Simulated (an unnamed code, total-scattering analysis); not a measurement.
## ZrO2: neutron weights and totals by hand

A simulated model of ZrO2 at 3100 K, fixed volume (mean pressure 5.7 GPa), from ab initio molecular dynamics with the unnamed code (PBE, plane waves, PAW set soft_1, Langevin thermostat, no spin, fixed volume). The average runs over 2.44 ps of 123 atoms, so shells between rare elements are rough. Mean temperature 3104 K, largest m.s.d. 10.05 Å², energy drift -2 meV an atom (last third less first, no steady trend), Langevin friction 2 ps⁻¹; the first quarter of the run is discarded. Start: last frame of a classical run of this cell at the same density and temperature. It is a liquid. Atom fractions Zr 0.3333, O 0.6667; masses Zr 91.224, O 15.999 u; density 4.9999 g/cm³; coherent lengths Zr 7.16, O 5.8037 fm. Faber–Ziman partials at a few Q:

| Q (Å⁻¹) | S Zr–Zr | S Zr–O | S O–O |
| --- | --- | --- | --- |
| 1.60 | -0.418 | 1.146 | -0.279 |
| 3.50 | 1.064 | 1.690 | 0.840 |
| 6.80 | 0.956 | 1.194 | 0.979 |

The pair function g(ZrO), r in Å, every 0.06 Å up to its first minimum: 1.59 0.01, 1.65 0.03, 1.71 0.17, 1.77 0.66, 1.83 1.53, 1.89 2.63, 1.95 3.47, 2.01 3.92, 2.07 3.90, 2.13 3.41, 2.19 2.92, 2.25 2.49, 2.31 1.98, 2.37 1.62, 2.43 1.33, 2.49 1.13, 2.55 0.94, 2.61 0.74, 2.67 0.68, 2.73 0.57, 2.79 0.52, 2.85 0.51, 2.91 0.46, 2.97 0.45, 3.03 0.42, 3.09 0.45.

**Tasks.** (a) The number density. (b) The neutron weights. (c) The neutron S(Q) at the listed Q. (d) The Bhatia–Thornton terms S_NN and S_CC there. (e) The number of O around Zr.

(a) The mean mass is 0.3333×91.224 + 0.6667×15.999 = 41.071 u, so ρ₀ = 4.9999/(41.071 × 1.66054) = 0.07331 Å⁻³.

(b) ⟨b⟩ = 0.3333×7.16 + 0.6667×5.8037 = 6.256 fm. The weight of a pair is ci cj bi bj (2 − δij)/⟨b⟩²: Zr–Zr 0.146, Zr–O 0.472, O–O 0.383; they sum to 1.000.

(c) S = 1 + Σ w (Sij − 1). At 1.60 Å⁻¹: 1 − 0.206 + 0.069 − 0.489 = 0.374; Zr–O pushes up most; O–O pulls down most. At 3.50 Å⁻¹: 1 + 0.009 + 0.326 − 0.061 = 1.274; Zr–O pushes up most; O–O pulls down most. At 6.80 Å⁻¹: 1 − 0.006 + 0.092 − 0.008 = 1.078; Zr–O pushes up most.

(d) S_NN = c₁²S₁₁ + c₂²S₂₂ + 2c₁c₂S₁₂ and S_CC = c₁c₂[1 + c₁c₂(S₁₁ + S₂₂ − 2S₁₂)], with 1 = Zr: 1.60 Å⁻¹: S_NN = 0.34, S_CC/(c₁c₂) = 0.34; 3.50 Å⁻¹: S_NN = 1.24, S_CC/(c₁c₂) = 0.67; 6.80 Å⁻¹: S_NN = 1.07, S_CC/(c₁c₂) = 0.90. A random mixture has S_CC/(c₁c₂) = 1; a value well above it means concentration waves of period 2π/Q: alternation near the main peak or below it, clustering toward Q = 0.

(e) n = 4πρ₀ c(O) Σ r² g Δr. The sum Σ r² g over the listed points is 183.8 Å², so n = 4π × 0.07331 × 0.6667 × 183.8 × 0.06 = 6.77; counting pairs in the frames up to 3.10 Å gives 6.72; the coarse grid accounts for the difference. By balance, each O has n c(Zr)/c(O) = 3.39 Zr.

The run (unnamed code, dynamics of 2150 steps, PBE, ZrO2, 123 atoms, k-mesh 1×1×1, cutoff 420 eV) took 26 min on 1 × NVIDIA GB200 (shared by up to 3 runs) with 16 threads of Arm Neoverse V2, shared host.
